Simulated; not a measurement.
# Stack of 1T-CaBr2 under 1T-PbCl2, shifted by a third of the diagonal in a perpendicular field, part 2 of 2

What dipole does a perpendicular field induce in the stack of 1T-CaBr2 under 1T-PbCl2, shifted by a third of the diagonal, and does the gap follow? A positive field points along +c.

Plane-wave DFT, PBE-D3(BJ), built-in PAW.

So far, gap on the k-mesh (eV): step 2 (relaxing the slab) 3.12; step 3 (band structure, smearing width 0.02585 eV, field 0) 3.12; step 4 (band structure, smearing width 0.02585 eV, field 0.1 V/Å) 3.13.

**5. Atoms held, field -0.1 V/Å**

Input file input.yaml:

```yaml
crystal:
  lattice:
    - [4.2831456949, 0.0, 0.0]
    - [-2.1415728474, 3.7093129799, 0.0]
    - [0.0, 0.0, 27.0640259233]
  atoms:
    - { symbol: Br, position: [0.6666666667, 0.3333333333, 0.3325447598] }
    - { symbol: Ca, position: [0.0, 0.0, 0.3896596024] }
    - { symbol: Br, position: [0.3333333333, 0.6666666667, 0.4462335637] }
    - { symbol: Cl, position: [0.0, 0.0, 0.5536866227] }
    - { symbol: Pb, position: [0.3333333333, 0.6666666667, 0.6103016467] }
    - { symbol: Cl, position: [0.6666666667, 0.3333333333, 0.6674552402] }
kpoints:
  mp_grid: { grid: [12, 12, 1] }
  band_path:
    path: [[0, 0, 0], [0.5, 0, 0], [0.33333333, 0.33333333, 0], [0, 0, 0]]
    npoints: 16
hamiltonian:
  xc: pbe
  dispersion: d3bj
scf:
  occupations: { method: fermi_dirac, width: 0.02585 }
  convergence: { dr2_threshold: 1.0e-10 }
efield:
  axis: 3
  dipole_correction: true
  ramp_position: 0.9527
  ramp_width: 0.0879
  amplitude: -0.1
output:
  write_potential: true
  write_density: true
  volumetric_format: npy
```

Command:

```bash
dft run input.yaml --threads 2 --pin off --max-ram 4096MiB --backend cpu --events-out ev --progress --plain --runs-dir out
```

The job ended after 79 s (2 threads of Intel Xeon at 2.50GHz (Skylake/Cascade Lake), shared host; peak memory 0.74 GiB; 2.5 min of CPU time).

The dipole is -0.0757 e·Å, -0.0722 e·Å from its value without field, and the gap 3.116 eV.

**6. Response, atoms held**

This step: plane-wave DFT, PBE-D3(BJ), built-in PAW; response to a field along the normal, atoms held.

The dipoles give the slope, and the difference of two potentials shows where the field is screened.

This step gave:

```yaml
equivalent_conductor_thickness_p_eps_0ae: 8.220 Å
distance_between_the_outer_atoms: 9.064 Å
```

Table of dipole of the cell by applied field:

```
applied field (V/Å)  dipole of the cell (e·Å)
            -0.1000                   -0.0757
             0.0000                  -0.00354
             0.1000                    0.0686
```

Local field over the applied field, running mean. From the potentials at -0.1 and 0.1 V/Å; running mean over 2.8 Å. The local field over applied field by z:

```
z (Å)  local field over applied field
  4.5                           0.999
  5.0                           0.997
  5.5                           0.991
  6.0                           0.973
  6.5                           0.927
  7.0                           0.832
  7.5                           0.700
  8.0                           0.556
  8.5                           0.424
  9.0                           0.326
  9.5                           0.271
 10.0                           0.253
 10.5                           0.248
 11.0                           0.253
 11.5                           0.269
 12.0                           0.306
 12.5                           0.364
 13.0                           0.418
 13.5                           0.445
 14.0                           0.441
 14.5                           0.394
 15.0                           0.313
 15.5                           0.231
 16.0                           0.177
 16.5                           0.157
 17.0                           0.172
 17.5                           0.226
 18.0                           0.324
 18.5                           0.454
 19.0                           0.600
 19.5                           0.741
 20.0                           0.862
 20.5                           0.942
 21.0                           0.980
 21.5                           0.994
 22.0                           0.998
 22.5                           1.000
```

Electrons, planar mean, per unit field. The induced electron density by z:

```
z (Å)  induced electron density (e/Å³ per V/Å)
  4.5                                   2.0e-6
  5.0                                   7.5e-6
  5.5                                   2.7e-5
  6.0                                   9.2e-5
  6.5                                   2.9e-4
  7.0                                   8.4e-4
  7.5                                  0.00204
  8.0                                  0.00332
  8.5                                  0.00202
  9.0                                   5.3e-4
  9.5                                  -4.6e-4
 10.0                                 -0.00124
 10.5                                  -1.1e-4
 11.0                                  0.00109
 11.5                                   6.9e-4
 12.0                                  -4.1e-4
 12.5                                 -0.00158
 13.0                                 -0.00260
 13.5                                  -6.9e-4
 14.0                                  0.00182
 14.5                                  0.00205
 15.0                                  0.00115
 15.5                                   7.0e-4
 16.0                                  -2.0e-4
 16.5                                  -2.6e-5
 17.0                                   2.6e-4
 17.5                                  -5.4e-4
 18.0                                 -0.00111
 18.5                                 -0.00221
 19.0                                 -0.00303
 19.5                                 -0.00170
 20.0                                  -6.5e-4
 20.5                                  -2.2e-4
 21.0                                  -6.4e-5
 21.5                                  -1.8e-5
 22.0                                  -4.8e-6
 22.5                                  -1.3e-6
```

The smaller of the gaps on the path and on the k-mesh, counted as 0 under 0.03 eV; in a wide-gap layer a fall can come from a state in the tilted vacuum. Gap against applied field:

```
applied field (V/Å)  gap (eV)
            -0.1000      3.12
             0.0000      3.12
             0.1000      3.13
```

By hand: between -0.1 and 0.1 V/Å the dipole changes by 0.1444 e·Å, a slope of 0.7218 e·Å²/V. A perfect conductor of thickness t has p = ε₀AEt, so t = 180.95 × 0.7218 / 15.888 = 8.22 Å (e/ε₀ = 180.95 V·Å, A in Å²).

The induced dipole is that of a conductor 8.22 Å thick.

**7. Outcome**

| Item | Value |
| --- | --- |
| gap without field | 3.12 eV |
| ionisation energy, upper face | 7.33 eV |
| electron affinity, upper face | 4.20 eV |
| step between the vacuum levels | 0.0403 eV |
| equivalent conductor thickness, atoms held | 8.22 Å |

The induced dipole equals that of a perfect conductor 8.22 Å thick, while the outer atoms lie 9.06 Å apart; an out-of-plane ε follows only once a thickness t is chosen, by 1 − 1/ε = 8.22 Å / t. The two faces differ: the vacuum level above lies 0.04 eV higher than the one below. The gap stays within 0.01 eV of 3.12 eV over the fields run, up to 0.1 V/Å in size. Semilocal functionals give gaps that are too small, and excitons are not included. Spin-orbit coupling is left out, which matters for the bands of elements this heavy.

[Logs are printed without paths, hosts, clocks, repeated set-up lines and the standing remarks that a program may print on its own settings, such as how far it seeks lower states.]

[Hosts, paths, dates, database ids (printed as entryN), source tags and the programs' standing remarks are cut or masked in the printed files.]

[Maps of the electrostatic potential energy from the program leave out the sawtooth potential of an applied field or a dipole correction, so their vacuum need not be flat; planar profiles and work functions include it.]
